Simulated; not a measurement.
Computed results, one entry a study.

## Sr2Al7Ga (Al on 88 % of the Ga sites, one arrangement): unfolded bands

Symmetry: Cm, No. 8, monoclinic system. The conventional cell has a = 18.846 Å, b = 6.282 Å, c = 12.704 Å, α = 90.00°, β = 119.64°, γ = 90.00°. Nearest to Sr lie 13 Al at 3.38 to 3.58 Å and 3 Ga at 3.40 to 3.50 Å. Nearest to Sr lie 16 Al at 3.38 to 3.56 Å. Nearest to Sr lie 1 Ga at 3.37 Å and 15 Al at 3.38 to 3.54 Å. Nearest to Sr lie 14 Al at 3.37 to 3.56 Å and 2 Ga at 3.52 Å. Sr has 12 Al at 3.36 to 3.57 Å and 4 Ga at 3.38 to 3.51 Å nearest. Nearest to Sr lie 14 Al at 3.38 to 3.57 Å and 2 Ga at 3.55 Å. It derives from SrGa4. Farther neighbours are not listed.

| Quantity | Value |
| --- | --- |
| method | DFT, PBE, plane-wave PAW, default files, scalar-relativistic |
| program | unnamed code |
| settings of one run | cutoff 420 eV, 6×6×6 k-mesh, Fermi-Dirac occupations, smearing width 0.05 eV, photon energies (21.2, 100, 1486.7, 9251.7) eV, gaussian fwhm 0.15 eV, lorentzian fwhm at zero 0.1 eV, lorentzian slope 0.03 eV per eV, sample temperature 300 K, light unpolarised, analyser angle 45 deg from the beam (unpolarised) or the polarisation (linear), emission gaussian fwhm 0.2 eV, DOS method Gaussian, spectral half width 0.2 eV, supercell matrix ([1, -1, 0], [2, 1, 3], [0, -1, 1]), paw |
| cost | 2 runs, 2.2 min in all on 8 threads of AMD EPYC 9B45 (Zen 5), shared host (the runs of this entry) |
| notes | The structure was built from a prototype and need not be the compound’s stable phase. The program’s warnings: gradients without spin orbit. At 1486.7 eV the valence spectrum has its highest listed peaks within 13 eV at 2.1 eV (mixed, Al 3p leading), 3.0 eV (mixed, Al 3s leading), 5.0 eV (Al 3s), 6.5 eV (Al 3s) and 7.9 eV (Al 3s), and the deeper Sr 4p line at 17.6 eV is higher still (without the spin–orbit splitting that a measurement shows). |
| least gap of the main run, on its meshes and path | under 0.05 eV or none |
| weight of the stored levels near the edges (6 eV each way at most) held by levels of under half a state | 33 %, in 19.5 levels a point |
| strongest listed peak within 13 eV of the zero, at 1486.7 eV | 6.5 eV binding, mostly Al 3s |
| strongest listed peak within 13 eV of the zero, at 21.2 eV | 0.9 eV binding, mostly Sr 4d* |

In Sr2Al7Ga (Al on 88 % of the Ga sites, one arrangement), 42 % of the unfolded weight of the stored levels near the edges (6 eV each way at most) lies in levels of weight 0.8 or more, which follow one band of the small cell, and 33 % in levels under 0.5 (counting the strongest levels, 40 or so a point); close or degenerate levels can share a band's weight without a visible splitting, and the cell has no clear gap on its mesh. At 21.2 eV the valence spectrum has its highest listed peaks within 10.8 eV at 0.9 eV (Sr 4d*), 1.2 eV (Sr 4d*), 1.6 eV (Sr 4d*), 1.9 eV (mixed, Sr 4d* leading) and 3.0 eV (mixed, Al 3p leading).

[Hosts, paths, dates, database ids (printed as entryN), source tags and the programs' standing remarks are cut or masked in the printed files.]

[Maps of the electrostatic potential energy from the program leave out the sawtooth potential of an applied field or a dipole correction, so their vacuum need not be flat; work functions include it.]
